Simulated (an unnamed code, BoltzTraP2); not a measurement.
## Carriers in CdBr2 (invented, fluorite type)

Wanted: the gap, valleys, effective masses and constant-relaxation-time transport of CdBr2 (invented, fluorite type).

Main program and level: unnamed code; DFT PBE, scalar-relativistic, plane waves, PAW.

This is a report of a sequence of runs, with most program output left out.

**1. The structure**

It takes space group Fm-3m (No. 225, cubic). Conventional cell: a = 6.989 Å, b = 6.989 Å, c = 6.989 Å, α = 90.00°, β = 90.00°, γ = 90.00°. Nearest to Cd lie 8 Br at 3.03 Å. Nearest to Br lie 4 Cd at 3.03 Å. Farther neighbours and most contacts between anions are not listed.

**2. A first look on a coarse mesh**

A coarse mesh with broad smearing shows cheaply whether there is a gap and how far the cell is from rest. The later settings follow from it.

The input, input.yaml:

```yaml
crystal:
  lattice:
    - [0.0, 3.49459, 3.49459]
    - [3.49459, 0.0, 3.49459]
    - [3.49459, 3.49459, 0.0]
  atoms:
    - { symbol: Cd, position: [0.0, 0.0, 0.0] }
    - { symbol: Br, position: [0.25, 0.25, 0.25] }
    - { symbol: Br, position: [0.75, 0.75, 0.75] }
kpoints:
  mp_grid: { grid: [4, 4, 4] }
hamiltonian:
  xc: pbe
scf:
  occupations: { method: gaussian, width: 0.1 }
output:
  forces: true
  stress: true
  eigenvalues: true
```

The run is started by

```console
dft run input.yaml --threads 2 --pin off --max-ram 5120MiB --backend cpu --events-out ev --progress --plain --runs-dir out
```

The job ended after 0.7 s (2 threads of Arm Neoverse V1, shared host; peak memory 0.31 GiB; 1.3 s of CPU time).

A gap read on the k-mesh alone can miss the band edges.

Numbers from this step:

| Property | Result |
| --- | --- |
| free energy | -13822.5568 eV |
| energy at zero smearing | -13822.5564 eV |
| smearing term TS | 8.01e-4 eV |
| pressure | 0.3553 GPa |
| energy per atom | -4607.5188 eV |
| volume per atom | 28.45 Å³ |
| VBM k | 0, -0.5, -0.5 |
| CBM k | 0, 0, 0 |
| gap on the ground-state mesh | 0.2600 eV |
| direct gap on the ground-state mesh | 1.143 eV |

The cell starts near rest (0.4 GPa), and the mesh shows a gap of 0.26 eV.

**3. Relaxation**

Band edges move by tens of meV for each per cent of volume, so cell and ions are relaxed before anything is read from the bands.

input.yaml, the sections that differ from step 2:

```yaml
kpoints:
  mp_grid: { grid: [10, 10, 10] }
scf:
  occupations: { method: gaussian, width: 0.01 }
relax:
  adjacent_minimum: "off"
  f_tol: 0.005
  max_steps: 80
  cell: { stress_tol: 0.05 }
# crystal, hamiltonian, output: as in step 2
```

It took 8.8 s on 2 threads; peak memory 0.4 GiB; 17 s of CPU time.

Step by step:

```
step  energy less that of the first step (eV)  largest force component (eV/Å)  pressure (GPa)  volume (Å³)
   1                                   0.0000                          0.0000            0.35        85.35
   2                                  -0.0007                          0.0000           -0.02        86.17
  3*                                  -0.0008                          0.0000           -0.02        86.17
```

Relaxation steps marked * repeat the geometry before them on a plane-wave basis chosen anew for their cell, so energy and pressure can jump there.

Forces are held to the 48 operations that the run works with; a distortion that breaks them can't arise in this run.

```
conventional cell, symmetrised  before  after  change
                         a (Å)   6.989  7.011  +0.3 %
                         b (Å)   6.989  7.011  +0.3 %
                         c (Å)   6.989  7.011  +0.3 %
              volume (Å³/atom)   28.45  28.72  +1.0 %
```

The relaxed structure:

```xyz
3
Lattice="0.0000 3.5057 3.5057 3.5057 0.0000 3.5057 3.5057 3.5057 0.0000" Properties=species:S:1:pos:R:3 pbc="T T T"
Cd    0.0000    0.0000    0.0000
Br    1.7528    1.7528    1.7528
Br    5.2585    5.2585    5.2585
```

Numbers from this step:

* free energy: -13822.5650 eV
* pressure: -0.02158 GPa
* energy per atom: -4607.5217 eV
* volume per atom: 28.72 Å³
* gap on the ground-state mesh: 0.2428 eV
* direct gap on the ground-state mesh: 1.110 eV

The relaxation ends with a pressure of -0.02 GPa.

**4. Tight relaxation**

The runs that follow take small differences, which need a base closer to rest than an ordinary relaxation gives.

input.yaml, the sections that differ from step 3:

```yaml
crystal:
  lattice:
    - [0.0, 3.5056831639, 3.5056831639]
    - [3.5056831639, 0.0, 3.5056831639]
    - [3.5056831639, 3.5056831639, 0.0]
  atoms:
    - { symbol: Cd, position: [0.0, 0.0, 0.0] }
    - { symbol: Br, position: [0.25, 0.25, 0.25] }
    - { symbol: Br, position: [0.75, 0.75, 0.75] }
relax:
  adjacent_minimum: "off"
  f_tol: 0.001
  max_steps: 60
  cell: { stress_tol: 0.01 }
# kpoints, hamiltonian, scf, output: as in step 3
```

It took 8.6 s on 2 threads; peak memory 0.4 GiB.

Little changed from the start: no atom moved by 0.005 Å and no cell edge by 0.1 %.

This step gave:

```yaml
pressure: 8.49e-4 GPa
volume_per_atom: 28.71 Å³
gap_on_the_ground_state_mesh: 0.2441 eV
direct_gap_on_the_ground_state_mesh: 1.112 eV
```

For the gap on the ground-state mesh, step 3 gave 0.243 eV; this run, with other force threshold, gives 0.244 eV.

**5. Bands over the whole zone**

A mesh of 14×14×14 points at fixed density shows where the extrema lie and feeds the interpolation.

The input, input.yaml:

```yaml
crystal:
  lattice:
    - [0.0, 3.5050034035, 3.5050034035]
    - [3.5050034035, 0.0, 3.5050034035]
    - [3.5050034035, 3.5050034035, 0.0]
  atoms:
    - { symbol: Cd, position: [0.0, 0.0, 0.0] }
    - { symbol: Br, position: [0.25, 0.25, 0.25] }
    - { symbol: Br, position: [0.75, 0.75, 0.75] }
kpoints:
  mp_grid: { grid: [10, 10, 10] }
  band_path:
    path:
      - [[0.0, 0.0, 0.0], [0.5, 0.0, 0.5], [0.625, 0.25, 0.625]]
      - [[0.375, 0.375, 0.75], [0.0, 0.0, 0.0], [0.5, 0.5, 0.5], [0.5, 0.25, 0.75], [0.5, 0.0, 0.5]]
    npoints: 8
hamiltonian:
  xc: pbe
scf:
  occupations: { method: gaussian, width: 0.01 }
  n_extra_bands: 9
output:
  eigenvalues: true
  boltztrap: { nscf_kmesh: [14, 14, 14] }
checkpoint:
  read: start.run
  write: ck
  compress: false
  write_wavefunctions: false
  write_every: 100000
```

Elapsed: 7.8 s, on 2 threads; peak memory 0.37 GiB; 15 s of CPU time.

Numbers from this step:

* free energy: -13822.5651 eV
* gap on the ground-state mesh: 0.2442 eV

Electronic bands along the path, in eV, zero at the Fermi level of the run; v1 is the highest filled band, c1 the lowest empty one:

```
    point     v4     v3     v2     v1    c1    c2    c3    c4
        Γ  -2.18  -0.99  -0.99  -0.99  0.12  4.66  4.66  4.66
  halfway  -2.88  -1.29  -0.61  -0.61  1.60  4.28  6.29  6.29
        X  -3.41  -0.28  -0.28  -0.12  1.75  5.01  7.80  8.25
  halfway  -3.34  -0.52  -0.39  -0.13  1.89  5.35  7.27  8.05
        U  -3.13  -1.06  -0.66  -0.18  2.21  6.15  6.82  7.52
jump to K  -3.13  -1.06  -0.66  -0.18  2.21  6.15  6.82  7.52
  halfway  -2.29  -1.90  -1.72  -0.58  2.05  5.31  5.50  6.37
        Γ  -2.18  -0.99  -0.99  -0.99  0.12  4.66  4.66  4.66
  halfway  -2.22  -2.01  -1.29  -1.29  1.90  5.23  5.45  5.45
        L  -2.22  -2.22  -1.61  -1.61  2.76  6.68  6.68  6.76
  halfway  -2.20  -2.14  -0.78  -0.74  2.51  6.53  6.70  7.10
        W  -2.10  -2.10  -0.27  -0.14  2.31  6.29  6.69  6.69
  halfway  -3.06  -0.92  -0.28  -0.13  2.01  5.61  6.91  7.68
        X  -3.41  -0.28  -0.28  -0.12  1.75  5.01  7.80  8.25
```

The path shows an indirect gap of 0.24 eV (valence top at X, conduction bottom at Γ). The least direct gap is 1.11 eV.

**6. Curvature at the band edges**

Central differences along 13 directions give the curvature at each extremum. Two step lengths are used, which the caption names.

input.yaml, the sections that differ from step 5:

```yaml
kpoints:
  mp_grid: { grid: [10, 10, 10] }
output:
  eigenvalues: true
  eigenstates:
    kpoints:
      - [0.0, 0.0, 0.0]
      - [0.0, 0.004462709, 0.004462709]
      - [0.004462709, 0.0, 0.004462709]
      - [0.004462709, 0.004462709, 0.0]
      - [0.003155612, 0.003155612, 0.006311224]
      - [-0.003155612, 0.003155612, 0.0]
      - [0.003155612, 0.006311224, 0.003155612]
      - [-0.003155612, 0.0, 0.003155612]
      [... 98 more points cut here ...]
# crystal, hamiltonian, scf, checkpoint: as in step 5
```

Wall time 6.8 s (2 threads); peak memory 0.37 GiB; 13 s of CPU time.

Numbers from this step:

```yaml
gap: 0.2442 eV
least_direct_gap_at_the_extrema: 1.112 eV
```

Principal masses from central differences at 0.008 and 0.03 1/Å; none where several bands meet, where no mass tensor could be fitted or where the gap at the point is too small for a parabola. Band extrema:

```
      band  point  k1    k2    k3  valleys in the zone  degeneracy  E - E_VBM (eV)  direct gap there (eV)  m1 (m_e)  m2 (m_e)  m3 (m_e)  DOS mass of one valley (m_e)  conductivity mass (m_e)  non-parabolicity (1/eV)
conduction      Γ   0     0     0                    1           1          0.2442                  1.112      0.11      0.11      0.11                          0.11                     0.11                     0.85
   valence      X   0  -0.5  -0.5                    3           1               0                  1.874     0.441      21.7      21.7                          5.91                     1.27                        -
```

Cartesian directions of the cell. Directional masses, by row:

```
      band  point  branch from the edge  offset from the edge (eV)  m along 100 (m_e)  m along 010 (m_e)  m along 001 (m_e)  m along 110 (m_e)  m along 101 (m_e)  m along 011 (m_e)  m along 111 (m_e)
conduction      Γ                     1                          0               0.11               0.11               0.11               0.11               0.11               0.11               0.11
   valence      X                     1                          0               0.44               23.6               23.6              0.865              0.865               20.1               1.27
```

Band alignment, in eV, zero at the valence-band maximum:

```
              energy (eV)
conduction Γ         0.24
   valence X         0.00
```

The refined gap is 0.244 eV, within a few meV of the value on the ground-state mesh.

(Part 1 of 2 ends here.)

[Launcher and loader lines and one remark on files are left out of these logs.]

[Logs are printed without paths, hosts, clocks, repeated set-up lines and the standing remarks that a program may print on its own settings, such as how far it seeks lower states.]

[Hosts, paths, dates, database ids (printed as entryN), source tags and the programs' standing remarks are cut or masked in the printed files.]
